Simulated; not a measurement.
# Molecular dynamics of C(110) slab, H on the bottom face, stepped (132 atoms), part 2 of 2

Aim: follow C(110) slab, H on the bottom face, stepped (132 atoms) for a short time with forces from DFT, then look at structure and electrons in the last frame.

Kohn-Sham DFT, PBE+D3(BJ), PAW (set soft_2), plane waves.

The cell: 108 C and 24 H. The main run has no spin polarisation. Only the Γ point is sampled, in a cell whose shortest periodic width is 10 Å.

So far. Step 3 (Dynamics started at 900 K): Over the second half of 59 fs the temperature averages 1184 K with swings of 211 K r.m.s. The conserved energy stays within 0.084 meV/atom, peak to peak. From first frame to last C has the largest mean square displacement, 0.041 Å² at the end; the farthest move is 0.67 Å. The mean temperature of 1184 K lies well off the 900 K of the input, so the thermostat hasn't yet brought the run to equilibrium.

**5. Single point at the last frame**

The last frame is solved again with fuller output, to read the electronic structure of a thermally displaced geometry.

Input file input.yaml:

```yaml
crystal:
  lattice:
    - [10.089, 0.0, 0.0]
    - [0.0, 10.701, 0.0]
    - [0.0, 0.0, 15.93448]
  atoms:
    - { symbol: C, position: [0.87196, 0.17091, 0.37053] }
    - { symbol: C, position: [0.00066, 0.08152, 0.36931] }
    - { symbol: C, position: [0.99597, 0.00215, 0.44895] }
    - { symbol: C, position: [0.87532, 0.25287, 0.44927] }
    - { symbol: C, position: [0.86729, 0.16583, 0.5307] }
    - { symbol: C, position: [0.99853, 0.08859, 0.52467] }
    - { symbol: C, position: [0.99293, 0.00293, 0.60608] }
    - { symbol: C, position: [0.87859, 0.24486, 0.61037] }
    - { symbol: C, position: [0.00197, 0.1185, 0.65943] }
    - { symbol: C, position: [0.12707, 0.16596, 0.37165] }
    - { symbol: C, position: [0.24739, 0.08544, 0.3705] }
    - { symbol: C, position: [0.24824, 0.00488, 0.44971] }
    - { symbol: C, position: [0.12365, 0.25338, 0.44828] }
    - { symbol: C, position: [0.12324, 0.16515, 0.52152] }
    - { symbol: C, position: [0.25504, 0.08752, 0.52396] }
    - { symbol: C, position: [0.25042, 0.99028, 0.59878] }
    - { symbol: C, position: [0.13048, 0.25856, 0.59847] }
    - { symbol: C, position: [0.11434, 0.17064, 0.6687] }
    - { symbol: C, position: [0.26236, 0.08756, 0.66374] }
    - { symbol: C, position: [0.87288, 0.5008, 0.37114] }
    - { symbol: C, position: [0.99983, 0.41706, 0.37004] }
    - { symbol: C, position: [0.99867, 0.33538, 0.44534] }
    - { symbol: C, position: [0.87724, 0.5826, 0.44841] }
    - { symbol: C, position: [0.87511, 0.50637, 0.52735] }
    - { symbol: C, position: [0.99619, 0.42245, 0.51916] }
    - { symbol: C, position: [0.99732, 0.33607, 0.60394] }
    - { symbol: C, position: [0.89578, 0.57587, 0.61186] }
    - { symbol: C, position: [0.98281, 0.45124, 0.65862] }
    - { symbol: C, position: [0.37422, 0.16702, 0.36792] }
    - { symbol: C, position: [0.49886, 0.08114, 0.37166] }
    - { symbol: C, position: [0.49842, 0.99658, 0.44843] }
    - { symbol: C, position: [0.37267, 0.2531, 0.449] }
    [... 94 atom lines left out ...]
    - { symbol: H, position: [0.62863, 0.5604, 0.31571] }
    - { symbol: H, position: [0.7508, 0.35621, 0.31312] }
    - { symbol: H, position: [0.37406, 0.88824, 0.31326] }
    - { symbol: H, position: [0.49747, 0.69003, 0.31447] }
    - { symbol: H, position: [0.62245, 0.89497, 0.31342] }
    - { symbol: H, position: [0.75212, 0.69333, 0.31347] }
kpoints:
  mp_grid: { grid: [1, 1, 1] }
hamiltonian:
  xc: pbe
  dispersion: d3bj
scf:
  occupations: { method: gaussian, width: 0.05 }
output:
  forces: true
  populations: true
  dos:
    method: { smearing: { sigma: 0.15 } }
    de: 0.1
    projected:
      site_lists:
        C: [C]
        H: [H]
        hydrogen: [108, 109, 110, 111, 112, 113, 114, 115, 116, 117, 118, 119, 120, 121, 122, 123, 124, 125, 126, 127, 128, 129, 130, 131]
  eigenvalues: true
  write_density: true
  write_potential: true
  volumetric_format: npy
  elf: true
```

Launch:

```sh
> dft run input.yaml --threads 4 --pin off --max-ram 8192MiB --backend cpu --events-out ev --progress --plain --runs-dir out
```

Wall time 63 s (4 threads of Arm Neoverse N1, shared host); peak memory 1.9 GiB; 4.1 min of CPU time.

The program notes that the exchange-correlation potential is rough where the density is thin.

Numbers from this run:

```
free energy                                      : -27438.8155 eV
free energy per atom                             : -207.8698 eV/atom
SCF cycles                                       : 13
r.m.s. force component                           : 1.459 eV/Å
longest force                                    : 7.5 eV/Å
Fermi energy                                     : 2.775 eV
gap (highest filled to lowest empty level) : 0.9344 eV
spilling of the projection                       : 0.006019
```

Neighbours are counted within 1.85 Å (C-C), 1.34 Å (C-H), the cutoffs taken from the dynamics.

Length of the force by element and coordination:

| element | coordination | atoms | mean length of the force (eV/Å) | spread | least | most |
| --- | --- | --- | --- | --- | --- | --- |
| C | all | 108 | 2.51 | 1.13 | 0.486 | 7.50 |
| C | 2 | 2 | 3.96 | 1.81 | 2.14 | 5.77 |
| C | 3 | 18 | 3.14 | 1.22 | 1.33 | 6.36 |
| C | 4 | 88 | 2.35 | 1.02 | 0.486 | 7.50 |
| H | all | 24 | 0.822 | 0.594 | 0.191 | 2.85 |

Löwdin charges by element and coordination (they lack the spilled electrons, 0.021 e an atom on average):

| element | coordination | atoms | mean charge (e) | spread | least | most |
| --- | --- | --- | --- | --- | --- | --- |
| C | all | 108 | -0.0095 | 0.0643 | -0.139 | 0.113 |
| C | 2 | 2 | -0.0231 | 0.0756 | -0.0987 | 0.0524 |
| C | 3 | 18 | 0.0093 | 0.0526 | -0.0806 | 0.113 |
| C | 4 | 88 | -0.013 | 0.0655 | -0.139 | 0.0535 |
| H | all | 24 | 0.157 | 0.0114 | 0.130 | 0.185 |

By region:

```
  region  atoms  mean length of the force (eV/Å)
    slab    108                             2.51
hydrogen     24                            0.822
```

Density of states as counts of states in windows of 1 eV (from the Fermi level), total and the larger projections:

```
from (eV)  to (eV)  total   C p  C s  H s  hydrogen
      -10       -9   21.1  16.1  3.5  1.3       1.3
       -9       -8   36.7  29.2  4.6  2.6       2.6
       -8       -7   37.5  31.7  3.8  1.7       1.7
       -7       -6   36.3  31.2  2.7  2.3       2.3
       -6       -5   45.9  40.8  2.3  2.6       2.6
       -5       -4   33.8  30.9  1.3  1.5       1.5
       -4       -3   33.0  30.6  1.0  1.3       1.3
       -3       -2   14.5  13.4  0.5  0.5       0.5
       -2       -1   12.1  11.2  0.7  0.1       0.1
       -1        0    7.8   7.1  0.6  0.0       0.0
        0        1    6.3   5.5  0.7  0.0       0.0
        1        2   10.3   7.5  1.1  0.6       0.6
        2        3   12.7   5.9  1.8  1.9       1.9
        3        4   13.2   5.7  2.7  1.2       1.2
        4        5   25.8  10.8  5.7  1.9       1.9
```

Between -23 and -10 eV lie 177 more states.

The levels nearest the highest filled one (over half full), pooled over k-points and spins:

| level less the highest filled one (eV) | occupation |
| --- | --- |
| -0.691 | 2 |
| -0.611 | 2 |
| -0.506 | 2 |
| -0.389 | 2 |
| -0.253 | 2 |
| 0 | 2 |
| 0.934 | 0 |
| 1.17 | 0 |
| 1.36 | 0 |
| 1.51 | 0 |
| 1.73 | 0 |
| 1.95 | 0 |

Planar average of the electrostatic potential energy along the normal, with the Fermi level as zero, after a running mean with a triangular window 4 Å wide at its base:

```
height (Å)  potential energy (eV)
       0.0                   3.79
       0.4                   3.64
       0.9                   3.49
       1.3                   3.34
       1.8                   3.18
       2.2                   3.02
       2.7                   2.83
       3.1                   2.46
       3.5                   1.78
       4.1                  -0.14
       4.6                  -2.29
       5.0                  -4.73
       5.5                  -7.38
       5.9                  -9.62
       6.3                 -10.85
       6.8                 -11.82
       7.2                 -12.24
       7.7                 -11.99
       8.1                 -12.07
       8.6                 -12.08
       9.0                 -11.50
       9.4                 -10.80
       9.9                  -9.35
      10.3                  -6.86
      10.8                  -4.01
      11.2                  -1.06
      11.7                   1.54
      12.2                   3.67
      12.7                   4.41
      13.1                   4.62
      13.6                   4.56
      14.0                   4.44
      14.5                   4.29
      14.9                   4.14
      15.3                   3.99
      15.8                   3.84
```

Electrostatic potential energy in the cb plane at fractional x = 0.001, with atoms of C and H within 0.2 Å of it. With pseudopotentials it is smooth inside the atoms' cores, unlike the true potential.

Values in eV, 13 rows by 16 columns, each cell a mean:
```
  6   6   6   5   4   3  -4 -22   2 -20  -6   7   8   7   7   7
  6   6   6   5   5   4   3   2   2   2  -1   6   8   8   7   7
  6   6   6   5   5 -12 -12  -2 -29  -2 -45  -3   8   8   7   7
  6   6   6   5  -1 -36 -30 -23 -37 -23 -21   3   8   8   7   7
  6   6   6   5   1  -4 -13 -38   0 -35 -11   7   8   8   7   7
  6   6   6   5   5   4   2   0   3   0   2   6   8   8   7   7
  6   6   6   5   5  -3  -5   0 -12   0 -28   0   8   8   7   7
  6   6   6   5   2 -31 -33 -14 -49 -10 -32  -1   8   8   7   7
  6   6   6   5  -3 -14 -20 -42  -5 -43 -15   6   8   7   7   7
  6   6   6   5   4   4   0  -7   3  -7   1   7   8   7   7   7
  6   6   6   5   5   2   2   2  -1   2 -14   3   8   7   7   7
  6   6   6   5   4 -24 -25  -4 -46  -6 -46  -6   7   7   7   7
  6   6   6   5  -4 -27 -24 -37 -19 -35 -17   5   7   7   7   7
```
Columns run along c (15.9 Å; values clipped at the 3rd and 97th percentile), rows up along b (10.7 Å). Atoms in or near the plane, at fractional coordinates: C at (0.37, 0.08), C at (0.45, 0.00), C at (0.52, 0.09), C at (0.61, 0.00), C at (0.66, 0.12), C at (0.37, 0.42), C at (0.45, 0.34), C at (0.52, 0.42), C at (0.60, 0.34), C at (0.66, 0.45), C at (0.37, 0.75), C at (0.45, 0.67), C at (0.52, 0.75), C at (0.60, 0.67) and more.

Valence density in the cb plane at fractional x = 0.001, with atoms of C and H within 0.2 Å of it. It is the smooth field of the valence electrons, not physical close to the nuclei.

Ten even steps from '0' (0.0 e/Å³) to '9' (2.1 e/Å³), each cell a mean:
```
00000000000001111146741114763100000000000000
00000000000000000013310001331000000000000000
00000000000000000001100000111100000000000000
00000000000000011100011210123421000000000000
00000000000000135310125631147852000000000000
00000000000001478632258863358741000000000000
00000000000014998876678776677420000000000000
00000000000014754578874347885200000000000000
00000000000000111247741124773100000000000000
00000000000000000013310002331000000000000000
00000000000000000001100000111100000000000000
00000000000000011100011210123421000000000000
00000000000000135420125631137852000000000000
00000000000001378742358863257741000000000000
00000000000014788876788766676420000000000000
00000000000014643589864346885200000000000000
00000000000001111247631114763100000000000000
00000000000000000013310001331000000000000000
00000000000000000001100000111100000000000000
00000000000000011100001210023431000000000000
00000000000000135410025641137862000000000000
00000000000001478742248874358752000000000000
00000000000014898876678776677520000000000000
00000000000014744478874346885200000000000000
```
Columns run along c (15.9 Å), rows up along b (10.7 Å). Atoms in or near the plane, at fractional coordinates: C at (0.37, 0.08), C at (0.45, 0.00), C at (0.52, 0.09), C at (0.61, 0.00), C at (0.66, 0.12), C at (0.37, 0.42), C at (0.45, 0.34), C at (0.52, 0.42), C at (0.60, 0.34), C at (0.66, 0.45), C at (0.37, 0.75), C at (0.45, 0.67), C at (0.52, 0.75), C at (0.60, 0.67) and more.

Mean Löwdin charges: C -0.01, H +0.16 e (they miss 0.60 % of the electrons, so they add up to more than the cell's charge). Charges this small depend on the projection, at times even in sign. The largest share in the top eV of filled states is C p (93 % of the projected weight), and in the lowest eV of empty states C p (88 % of the projected weight). The potential slopes across the vacuum by 0.34 eV/Å: the slab bears a dipole, and with periodic images along the normal there is no flat vacuum level to read.

A closer look about C89, which has 3 bonded neighbours where the commonest count for C is 4: 10 atoms, nearest first, numbered in the order of the input, with positions taken from that point.

```csv
atom,x,y,z,distance (Å),bonds,Löwdin charge (e),Fx,Fy,Fz (eV/Å)
C89,0.00,0.00,0.00,0.00,3,0.06,-1.46,-1.77,-0.60
C24,1.22,0.81,-0.07,1.46,4,0.03,2.03,-1.07,0.33
C88,-1.25,0.85,-0.03,1.51,4,0.01,-1.50,-1.48,1.26
C86,-0.05,-1.04,-1.32,1.68,4,0.01,0.45,0.89,0.86
C90,0.03,-1.20,1.50,1.92,2,-0.10,1.10,1.67,-0.78
C64,-1.21,-1.53,1.20,2.29,3,0.11,-3.02,-2.95,-0.59
C23,1.24,1.62,-1.33,2.44,4,0.03,-1.82,1.52,-0.38
C25,2.44,-0.09,-0.20,2.45,4,0.03,1.39,-1.48,2.15
C27,1.42,1.55,1.27,2.46,4,0.05,-1.33,-2.03,-1.31
C87,-1.31,1.68,-1.32,2.51,4,0.02,0.96,-0.49,-0.80
```

The column of bonds counts only the pairs C-C within 1.85 Å, C-H within 1.34 Å; other neighbours, such as metal atoms beside each other in a compound, aren't counted, and periodic images can show an atom twice.

**6. Results**

```
mean temperature, second half                                : 1184 K
temperature swing, second half                               : 211.3 K
slope of the conserved energy against time, by least squares : -0.0173 meV/atom/ps
free energy per atom                                         : -207.8698 eV/atom
r.m.s. force component                                       : 1.459 eV/Å
gap (highest filled to lowest empty level)             : 0.9344 eV
wall time of the 3 DFT runs                                  : 32 min
```

In words: Over the second half of 59 fs the temperature averages 1184 K with swings of 211 K r.m.s. The conserved energy stays within 0.084 meV/atom, peak to peak. The mean temperature of 1184 K lies well off the 900 K of the input, so the thermostat hasn't yet brought the run to equilibrium. The count of bonds goes from 213 in the first frame to 217 in the last, by one set of cutoffs: 1 pairs passed out of them and 5 came within. The run spans 0.06 ps, too short for its means to be equilibrium values. Counting bonds as in the table, 81 % of C atoms have 4 and all H atoms have 1 bonded neighbour. The highest filled and lowest empty levels differ by 0.934 eV at Γ alone; the mesh holds the band edges only if they fold onto it, so the gap at this level can be narrower or closed, and states at the surface or the caps may set it.

**Limits.** The slab bears a dipole and has periodic images along its normal, so a spurious field crosses the vacuum.

[Logs are printed without paths, hosts, clocks, repeated set-up lines and the standing remarks that a program may print on its own settings, such as how far it seeks lower states.]

[Hosts, paths, dates, database ids (printed as entryN), source tags and the programs' standing remarks are cut or masked in the printed files.]
